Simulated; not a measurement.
# Li on Ag(100): change of the work function, part 3 of 5

How does Li on the hollow site change the work function of Ag(100) as the layer fills?

Plane-wave DFT, RPBE, built-in PAW.

So far, work function, upper face (eV): step 2 (the clean slab) 4.04; step 3 (17 atoms, coverage 0.25 ML, cell 2x2) 2.52.

## 4. The covered slab, k-mesh 5×5×1, coverage 0.5 ML

System of this step: Li/Ag(100). The cell holds 18 atoms: 16 Ag and 2 Li. Its edges and angles: a = 5.784 Å, b = 5.784 Å, c = 26.392 Å, α = 90.0°, β = 90.0°, γ = 90.0°. Vacuum lies along c.

Another coverage, to see how the dipoles act on each other as their distance changes.

input.yaml reads:

```yaml
crystal:
  lattice:
    - [5.7841334702, 0.0, 0.0]
    - [0.0, 5.7841334702, 0.0]
    - [0.0, 0.0, 26.39209437]
  atoms:
    - { symbol: Ag, position: [0.25, 0.25, 0.3410112087] }
    - { symbol: Ag, position: [0.0, 0.0, 0.4184965333] }
    - { symbol: Ag, position: [0.25, 0.25, 0.5014814386] }
    - { symbol: Ag, position: [0.0, 0.0, 0.5828796184] }
    - { symbol: Ag, position: [0.25, 0.75, 0.3410112087] }
    - { symbol: Ag, position: [0.0, 0.5, 0.4184965333] }
    - { symbol: Ag, position: [0.25, 0.75, 0.5014814386] }
    - { symbol: Ag, position: [0.0, 0.5, 0.5828796184] }
    - { symbol: Ag, position: [0.75, 0.25, 0.3410112087] }
    - { symbol: Ag, position: [0.5, 0.0, 0.4184965333] }
    - { symbol: Ag, position: [0.75, 0.25, 0.5014814386] }
    - { symbol: Ag, position: [0.5, 0.0, 0.5828796184] }
    - { symbol: Ag, position: [0.75, 0.75, 0.3410112087] }
    - { symbol: Ag, position: [0.5, 0.5, 0.4184965333] }
    - { symbol: Ag, position: [0.75, 0.75, 0.5014814386] }
    - { symbol: Ag, position: [0.5, 0.5, 0.5828796184] }
    - { symbol: Li, position: [0.25, 0.25, 0.6589887913] }
    - { symbol: Li, position: [0.75, 0.75, 0.6589887913] }
kpoints:
  mp_grid: { grid: [5, 5, 1] }
hamiltonian:
  xc: rpbe
scf:
  occupations: { method: fermi_dirac, width: 0.1 }
  convergence: { dr2_threshold: 1.0e-08 }
efield:
  axis: 3
  dipole_correction: true
  ramp_position: 0.97
  ramp_width: 0.06
relax:
  f_tol: 0.02
  max_steps: 60
  constraints: [{ sites: [0, 1, 4, 5, 8, 9, 12, 13] }]
output:
  bader: true
  dos: { projected: true, e_range: [-8, 4] }
  write_potential: true
  write_density: true
  volumetric_format: npy
```

Command:

```sh
dft run input.yaml --threads 4 --pin off --max-ram 12288MiB --backend cpu --events-out ev --progress --plain --runs-dir out
```

Numbers of over 12 decimals in the logs are rounded to 6 here.

Output:

```text
[...]
Crystal: 18 atoms, lattice volume = 882.979 Å³
Basis set: ecut = 420 eV, 17357 PW (Γ), exchange–correlation on 80×80×360 points (8 copies of the dense FFT grid, shifted against one another)
Bands: 186, of which v1, the nominal top of the filled ones, is band 155 counted from 1 (154 counted from 0)
Symmetry: 16 space group operations
[...]
k-points: 6 of 25
[...]
SCF iter   1: F=—  HF=-121985.365673 eV  |F-HF|=—  |Δ(HF+E_count)|=         —  Δρ=3.26e-3  dr2=5.37e-1  ethr=1.77e-3  p=0.341 e·Å  D=6.99e-2 V/Å  ΔV_dip=-1.84 eV  dr2_dipole=2.05e-2  V_vac-E_F(+/−)=2.10/3.95 eV  ⟨swp⟩=7.0  Hψ=4439  notcnv=0  defer=28
[...]
SCF iter  11: F=-121985.318596 eV  HF=-121985.318596 eV  |F-HF|=4.93e-9  |Δ(HF+E_count)|=   1.93e-8  Δρ=5.82e-7  dr2=3.73e-9  ethr=3.23e-12  p=0.307 e·Å  D=6.30e-2 V/Å  ΔV_dip=-1.66 eV  dr2_dipole=4.93e-11  V_vac-E_F(+/−)=2.39/4.05 eV  ⟨swp⟩=15.3  Hψ=7718  notcnv=0
SCF 1 converged in 11 iterations: F = -121985.318596 eV  dr2 = 3.73e-9
[...]
relax step   1: F+E_penalty+E_count = -121985.31859627 eV  Δ(F+E_penalty+E_count) = +0.000e0 eV  max|allowed force component| = 2.696e-1 eV/Å  Δτ_max = 0.0000 Å  (11 SCF iters, accepted)
[...]
SCF iter  10: F=-121985.375958 eV  HF=-121985.375958 eV  |F-HF|=8.66e-9  |Δ(HF+E_count)|=   2.21e-8  Δρ=5.54e-7  dr2=3.91e-9  ethr=1.19e-12  p=0.313 e·Å  D=6.42e-2 V/Å  ΔV_dip=-1.69 eV  dr2_dipole=1.95e-10  V_vac-E_F(+/−)=2.36/4.05 eV  ⟨swp⟩=14.8  Hψ=7327  notcnv=0
SCF 2 converged in 10 iterations: F = -121985.375958 eV  dr2 = 3.91e-9
relax step   2: F+E_penalty+E_count = -121985.37595828 eV  Δ(F+E_penalty+E_count) = -5.736e-2 eV  max|allowed force component| = 7.313e-2 eV/Å  Δτ_max = 0.1131 Å  (10 SCF iters, accepted)
SCF iter   1: F=—  HF=-121985.382649 eV  |F-HF|=—  |Δ(HF+E_count)|=         —  Δρ=6.52e-4  dr2=8.25e-3  ethr=2.75e-5  p=0.313 e·Å  D=6.42e-2 V/Å  ΔV_dip=-1.69 eV  dr2_dipole=2.40e-3  V_vac-E_F(+/−)=2.35/4.04 eV  ⟨swp⟩=3.0  Hψ=2076  notcnv=0  defer=94
[...]
SCF iter  10: F=-121985.380967 eV  HF=-121985.380967 eV  |F-HF|=1.50e-9  |Δ(HF+E_count)|=   1.18e-9  Δρ=3.13e-7  dr2=7.38e-10  ethr=3.23e-12  p=0.312 e·Å  D=6.40e-2 V/Å  ΔV_dip=-1.69 eV  dr2_dipole=2.28e-11  V_vac-E_F(+/−)=2.36/4.05 eV  ⟨swp⟩=13.5  Hψ=7267  notcnv=0
SCF 3 converged in 10 iterations: F = -121985.380967 eV  dr2 = 7.38e-10
relax step   3: F+E_penalty+E_count = -121985.38096687 eV  Δ(F+E_penalty+E_count) = -5.009e-3 eV  max|allowed force component| = 3.510e-3 eV/Å  Δτ_max = 0.0368 Å  (10 SCF iters, accepted)
[...]
the search or the solves at the SCF's close seem to have found levels that the self-consistency loop had missed (the run counts 1). By its estimate they hold under 1e-12 electrons; where the run keeps them, the occupations were computed again with them
SCF converged after 10 iterations
Free energy (F): -121985.380967 eV
[...]
Internal energy: -121985.181540 eV  (E = F + TS)
E sigma→0 (E₀):  -121985.281254 eV
Entropy (-TS):   -0.199426 eV (-11.079 meV/atom)
Fermi energy:    3.431846 eV
Dipole field:    D = 0.063954 V/Å  (p = 0.312073 e·Å, saw-weighted, corrected)
Work function:   Φ+ = 2.3624 eV   Φ− = 4.0503 eV
[...]
--- Forces (eV/Å), atoms counted from 1 ---
  atom   1  Ag     0.00000000    -0.00000000    -0.31887902
  atom   2  Ag    -0.00000000     0.00000000     0.32740752
  atom   3  Ag    -0.00000000     0.00000000    -0.00045115
  atom   4  Ag     0.00000000    -0.00000000     0.00119040
  atom   5  Ag     0.00000000     0.00000000    -0.33129190
  atom   6  Ag     0.00000000    -0.00000000     0.32740752
  atom   7  Ag    -0.00000000     0.00000000    -0.00350999
  atom   8  Ag     0.00000000     0.00000000     0.00119040
  atom   9  Ag     0.00000000     0.00000000    -0.33129190
  atom  10  Ag    -0.00000000    -0.00000000     0.32740752
  atom  11  Ag    -0.00000000     0.00000000    -0.00350999
  atom  12  Ag     0.00000000     0.00000000     0.00119040
  atom  13  Ag     0.00000000     0.00000000    -0.31887902
  atom  14  Ag    -0.00000000     0.00000000     0.32740752
  atom  15  Ag    -0.00000000     0.00000000    -0.00045115
  atom  16  Ag     0.00000000    -0.00000000     0.00119040
  atom  17  Li    -0.00000000    -0.00000000    -0.00306778
  atom  18  Li    -0.00000000    -0.00000000    -0.00306778
  max |Σ_I F_I| component: 8.03e-6 eV/Å
--- Band table (eV; the first three rows and the last of 6) ---
  k-point 0: bands = [... 151 lower, 3.0444, 3.0588, 3.0588, 3.0694, 3.5113, 3.5751, 3.5751, 3.8574, ... 27 higher]
  k-point 1: bands = [... 151 lower, 2.5318, 3.2126, 3.2900, 3.2919, 3.6075, 3.9187, 4.1146, 4.7234, ... 27 higher]
  k-point 2: bands = [... 151 lower, 2.1628, 3.2368, 3.8076, 3.8252, 4.1347, 4.5117, 4.5398, 4.5525, ... 27 higher]
  k-point 5: bands = [... 151 lower, 1.4648, 1.4924, 2.2364, 2.4005, 3.0910, 3.1780, 4.0253, 4.1822, ... 27 higher]
--- Relaxed structure (3 steps of the walk, 3 accepted, 0 SCFs on fresh bases) ---
  F+E_penalty+E_count = -121985.38096687 eV   max|allowed force component| = 3.510e-3 eV/Å
  atoms:
    - { symbol: Ag, position: [0.250000, 0.250000, 0.341011] }
    - { symbol: Ag, position: [0.0, 0.0, 0.4184965333] }
    - { symbol: Ag, position: [0.250000, 0.250000, 0.501892] }
    - { symbol: Ag, position: [0, 0, 0.585773] }
    - { symbol: Ag, position: [0.250000, 0.750000, 0.341011] }
    - { symbol: Ag, position: [0.0, 0.500000, 0.4184965333] }
    - { symbol: Ag, position: [0.250000, 0.750000, 0.501157] }
    - { symbol: Ag, position: [0, 0.500000, 0.585773] }
    - { symbol: Ag, position: [0.750000, 0.250000, 0.341011] }
    - { symbol: Ag, position: [0.500000, 0.0, 0.4184965333] }
    - { symbol: Ag, position: [0.750000, 0.250000, 0.501157] }
    - { symbol: Ag, position: [0.500000, 0, 0.585773] }
    - { symbol: Ag, position: [0.750000, 0.750000, 0.341011] }
    - { symbol: Ag, position: [0.500000, 0.500000, 0.4184965333] }
    - { symbol: Ag, position: [0.750000, 0.750000, 0.501892] }
    - { symbol: Ag, position: [0.500000, 0.500000, 0.585773] }
    - { symbol: Li, position: [0.250000, 0.250000, 0.655899] }
    - { symbol: Li, position: [0.750000, 0.750000, 0.655899] }
--- Bader charges: 18 sites ---
  site symbol  charge [e]  shift [e]
     0     Ag     -0.0161     0.0000
     1     Ag      0.0220     0.0000
     2     Ag     -0.0064     0.0000
     3     Ag     -0.4156     0.0004
     4     Ag     -0.0205     0.0000
     5     Ag      0.0220     0.0000
     6     Ag     -0.0025     0.0000
     7     Ag     -0.4156     0.0004
     8     Ag     -0.0205     0.0000
     9     Ag      0.0220     0.0000
    10     Ag     -0.0025     0.0000
    11     Ag     -0.4156     0.0004
    12     Ag     -0.0161     0.0000
    13     Ag      0.0220     0.0000
    14     Ag     -0.0064     0.0000
    15     Ag     -0.4156     0.0004
    16     Li      0.8327     0.0007
    17     Li      0.8328     0.0007
  estimated error of the sums over rays = 3.4e-4 e
```

The job ended after 2.1 min (4 threads of Arm Neoverse V1, shared host; peak memory 3.5 GiB).

The steps of the relaxation:

| step | energy less that of the first step (eV) | largest force component (eV/Å) |
| --- | --- | --- |
| 1 | 0.0000 | 0.2696 |
| 2 | -0.0574 | 0.0731 |
| 3 | -0.0624 | 0.0035 |

The run keeps the 16 symmetry operations that it works with, so distortions that break them were not tested.

The atoms that moved most (Å):

| atom | dx | dy | dz | length |
| --- | --- | --- | --- | --- |
| Li18 | 0.000 | 0.000 | -0.082 | 0.082 |
| Li17 | 0.000 | 0.000 | -0.082 | 0.082 |
| Ag4 | 0.000 | 0.000 | 0.076 | 0.076 |
| Ag8 | 0.000 | 0.000 | 0.076 | 0.076 |
| Ag16 | 0.000 | 0.000 | 0.076 | 0.076 |
| Ag12 | 0.000 | 0.000 | 0.076 | 0.076 |
| Ag3 | 0.000 | 0.000 | 0.011 | 0.011 |
| Ag15 | 0.000 | 0.000 | 0.011 | 0.011 |

Final coordinates:

```xyz
18
Lattice="5.7841 0.0000 0.0000 0.0000 5.7841 0.0000 0.0000 0.0000 26.3921" Properties=species:S:1:pos:R:3
Ag    1.4460    1.4460    9.0000
Ag    0.0000    0.0000   11.0450
Ag    1.4460    1.4460   13.2460
Ag    0.0000    0.0000   15.4598
Ag    1.4460    4.3381    9.0000
Ag    0.0000    2.8921   11.0450
Ag    1.4460    4.3381   13.2266
Ag    0.0000    2.8921   15.4598
Ag    4.3381    1.4460    9.0000
Ag    2.8921    0.0000   11.0450
Ag    4.3381    1.4460   13.2266
Ag    2.8921    0.0000   15.4598
Ag    4.3381    4.3381    9.0000
Ag    2.8921    2.8921   11.0450
Ag    4.3381    4.3381   13.2460
Ag    2.8921    2.8921   15.4598
Li    1.4460    1.4460   17.3106
Li    4.3381    4.3381   17.3106
```

Numbers from this step:

```yaml
energy_at_zero_smearing: -121985.2813 eV
work_function_upper_face: 2.362 eV
work_function_lower_face: 4.050 eV
dipole_along_the_normal: 0.3121 e·Å
step_between_the_vacuum_levels: -1.688 eV
```

The density of states has structure finer than the step of the table below, so its rows give means over 0.25 eV, whole bins alone (the curve runs from -8 to 1.98 eV). Peaks (eV: height): -5.110: 82.8, -4.900: 90.3, -4.600: 82.6, -4.420: 110, -4.300: 97.9, -3.160: 82.5, -3.100: 120.

The density of states by energy, zero at the Fermi level; means over each step:

| energy (eV) | density of states (states/eV a cell) |
| --- | --- |
| -7.25 | 0 |
| -7.00 | 0.283 |
| -6.75 | 1.45 |
| -6.50 | 1.49 |
| -6.25 | 2.63 |
| -6.00 | 8.39 |
| -5.75 | 44.5 |
| -5.50 | 55.1 |
| -5.25 | 52.8 |
| -5.00 | 47.7 |
| -4.75 | 44.3 |
| -4.50 | 57.9 |
| -4.25 | 57.6 |
| -4.00 | 57.6 |
| -3.75 | 59.7 |
| -3.50 | 62.6 |
| -3.25 | 59.6 |
| -3.00 | 45.8 |
| -2.75 | 7.95 |
| -2.50 | 3.15 |
| -2.25 | 1.71 |
| -2.00 | 5.75 |
| -1.75 | 4.20 |
| -1.50 | 3.68 |
| -1.25 | 4.44 |
| -1.00 | 4.38 |
| -0.75 | 4.60 |
| -0.50 | 4.03 |
| -0.25 | 6.42 |
| 0.00 | 6.24 |
| 0.25 | 6.38 |
| 0.50 | 4.49 |
| 0.75 | 7.22 |
| 1.00 | 6.81 |
| 1.25 | 4.42 |
| 1.50 | 10.3 |
| 1.75 | 5.13 |

Projected DOS per atom over height of the atomic layer and energy from the Fermi level. Layers: Ag4 Ag4 Ag4 Ag4 Li2 from below.

Ten even steps from '_' (0.00 states/eV) to '@' (4.91 states/eV), each cell a mean:
```
__________
__________
________..
__________
__________
__________
__________
__________
__________
__________
......____
%%@@%%==__
@@++%%%%__
%%++**@@__
**##**##__
====++%%__
++%%**++__
..==::____
__________
__________
__________
__________
```
Columns: height of the atomic layer (Å) from 9 to 17.3 (not evenly spaced); rows upwards: energy from the Fermi level (eV) from -7.96 to 1.95.

The relaxation took 3 steps and lowered the energy by 0.062 eV; the largest force on the free atoms ends at 0.0035 eV/Å.

The covered face has 2.36 eV, -1.68 eV against the clean one; the bare back face has moved by +0.04 eV, a measure of how thin the slab is.

## 5. The covered slab, k-mesh 10×10×1, coverage 1 ML

System of this step: Li/Ag(100). The cell holds 5 atoms: 4 Ag and 1 Li. Cell: a = 2.892 Å, b = 2.892 Å, c = 26.392 Å, α = 90.0°, β = 90.0°, γ = 90.0°. Vacuum lies along c.

Another coverage, to see how the dipoles act on each other as their distance changes.

input.yaml, the sections that differ from step 4:

```yaml
crystal:
  lattice:
    - [2.8920667351, 0.0, 0.0]
    - [0.0, 2.8920667351, 0.0]
    - [0.0, 0.0, 26.39209437]
  atoms:
    - { symbol: Ag, position: [0.5, 0.5, 0.3410112087] }
    - { symbol: Ag, position: [0.0, 0.0, 0.4184965333] }
    - { symbol: Ag, position: [0.5, 0.5, 0.5014814386] }
    - { symbol: Ag, position: [0.0, 0.0, 0.5828796184] }
    - { symbol: Li, position: [0.5, 0.5, 0.6589887913] }
kpoints:
  mp_grid: { grid: [10, 10, 1] }
relax:
  f_tol: 0.02
  max_steps: 60
  constraints: [{ sites: [0, 1] }]
output:
  bader: true
  write_potential: true
  write_density: true
  volumetric_format: npy
# hamiltonian, scf, efield: as in step 4
```

Output:

```text
[...]
Crystal: 5 atoms, lattice volume = 220.745 Å³
Basis set: ecut = 420 eV, 4309 PW (Γ), exchange–correlation on 40×40×360 points (8 copies of the dense FFT grid, shifted against one another)
Bands: 48, of which v1, the nominal top of the filled ones, is band 40 counted from 1 (39 counted from 0)
Symmetry: 8 space group operations
[...]
- { symbol: Ag, position: [0, 0.0, 0.585356] }
    - { symbol: Li, position: [0.500000, 0.500000, 0.655406] }
--- Bader charges: 5 sites ---
  site symbol  charge [e]  shift [e]
     0     Ag     -0.0190     0.0000
     1     Ag      0.0225     0.0000
     2     Ag     -0.0104     0.0000
     3     Ag     -0.8082     0.0005
     4     Li      0.8151     0.0005
  estimated error of the sums over rays = 3.1e-4 e
[key lines of the parts left out:]
SCF converged after 8 iterations
Free energy (F): -30599.239325 eV
Fermi energy:    3.478130 eV
Dipole field:    D = 0.039064 V/Å  (p = 0.047655 e·Å, saw-weighted, corrected)
Work function:   Φ+ = 2.9511 eV   Φ− = 3.9821 eV
```

Elapsed: 19 s, on 4 threads; peak memory 0.58 GiB.

Relaxation path:

| step | energy less that of the first step (eV) | largest force component (eV/Å) |
| --- | --- | --- |
| 1 | 0.0000 | 0.3304 |
| 2 | -0.0180 | 0.1404 |
| 3 | -0.0210 | 0.0020 |

Forces are held to the 8 operations that the run works with; a distortion that breaks them can't arise in this run.

The atoms that moved most (Å):

| atom | dx | dy | dz | length |
| --- | --- | --- | --- | --- |
| Li5 | 0.000 | 0.000 | -0.095 | 0.095 |
| Ag4 | 0.000 | 0.000 | 0.065 | 0.065 |

The relaxed structure:

```xyz
5
Lattice="2.8921 0.0000 0.0000 0.0000 2.8921 0.0000 0.0000 0.0000 26.3921" Properties=species:S:1:pos:R:3
Ag    1.4460    1.4460    9.0000
Ag    0.0000    0.0000   11.0450
Ag    1.4460    1.4460   13.2339
Ag    0.0000    0.0000   15.4488
Li    1.4460    1.4460   17.2975
```

Running mean over 2.045 Å of the planar mean; the ramp of the sawtooth is left out. Table of electron's electrostatic potential energy less the Fermi level by z:

| z (Å) | electron's electrostatic potential energy less the Fermi level (eV) |
| --- | --- |
| 3.5 | 3.98 |
| 4.0 | 3.98 |
| 4.5 | 3.98 |
| 5.0 | 3.98 |
| 5.5 | 3.97 |
| 6.0 | 3.93 |
| 6.5 | 3.81 |
| 7.0 | 3.37 |
| 7.5 | 1.71 |
| 8.0 | -1.46 |
| 8.5 | -4.49 |
| 9.0 | -5.82 |
| 9.5 | -6.07 |
| 10.0 | -6.13 |
| 10.5 | -6.15 |
| 11.0 | -6.08 |
| 11.5 | -5.63 |
| 12.0 | -5.18 |
| 12.5 | -5.29 |
| 13.0 | -5.75 |
| 13.5 | -5.70 |
| 14.0 | -5.16 |
| 14.5 | -5.06 |
| 15.0 | -5.59 |
| 15.5 | -6.02 |
| 16.0 | -5.56 |
| 16.5 | -4.26 |
| 17.0 | -2.54 |
| 17.5 | -1.60 |
| 18.0 | -0.796 |
| 18.5 | 0.789 |
| 19.0 | 2.01 |
| 19.5 | 2.55 |
| 20.0 | 2.78 |
| 20.5 | 2.88 |
| 21.0 | 2.92 |
| 21.5 | 2.94 |
| 22.0 | 2.95 |
| 22.5 | 2.95 |
| 23.0 | 2.95 |

The relaxation took 3 steps and lowered the energy by 0.021 eV; the largest force on the free atoms ends at 0.0020 eV/Å.

The covered face has 2.95 eV, -1.09 eV against the clean one; the bare back face has moved by -0.02 eV, a measure of how thin the slab is.

## 6. Work function against coverage

This step: plane-wave DFT, RPBE, built-in PAW; work function against coverage.

The runs are now put side by side.

Numbers from this step:

* work function of the clean face: 4.043 eV
* largest change of the work function: -1.680 eV

Work function of the covered face against coverage:

| coverage (adsorbates/nm²) | work function of the covered face (eV) |
| --- | --- |
| 0.00 | 4.04 |
| 2.99 | 2.52 |
| 5.98 | 2.36 |
| 11.96 | 2.95 |

The dipole per adsorbate comes from the change of the cell's dipole. Coverage, by row:

| coverage (1/nm²) | coverage (ML) | work function (eV) | change (eV) | dipole per adsorbate, positive end outwards (debye) | mean height of the added atoms over the highest substrate atom (Å) |
| --- | --- | --- | --- | --- | --- |
| 2.989 | 0.25 | 2.517 | -1.525 | 1.382 | 1.823 |
| 5.978 | 0.5 | 2.362 | -1.68 | 0.766 | 1.851 |
| 11.96 | 1 | 2.951 | -1.091 | 0.237 | 1.849 |

[end of part 3 of 5]

[Logs are printed without paths, hosts, clocks, repeated set-up lines and the standing remarks that a program may print on its own settings, such as how far it seeks lower states.]

[Hosts, paths, dates, database ids (printed as entryN), source tags and the programs' standing remarks are cut or masked in the printed files.]

[Maps of the electrostatic potential energy from the program leave out the sawtooth potential of an applied field or a dipole correction, so their vacuum need not be flat; planar profiles and work functions include it.]

[The density of states shown here was stored with 400 of the rows of the run's finer table, so its peaks can read low, often by over a quarter, or be missed, and its means over a window can be off by a tenth or more.]
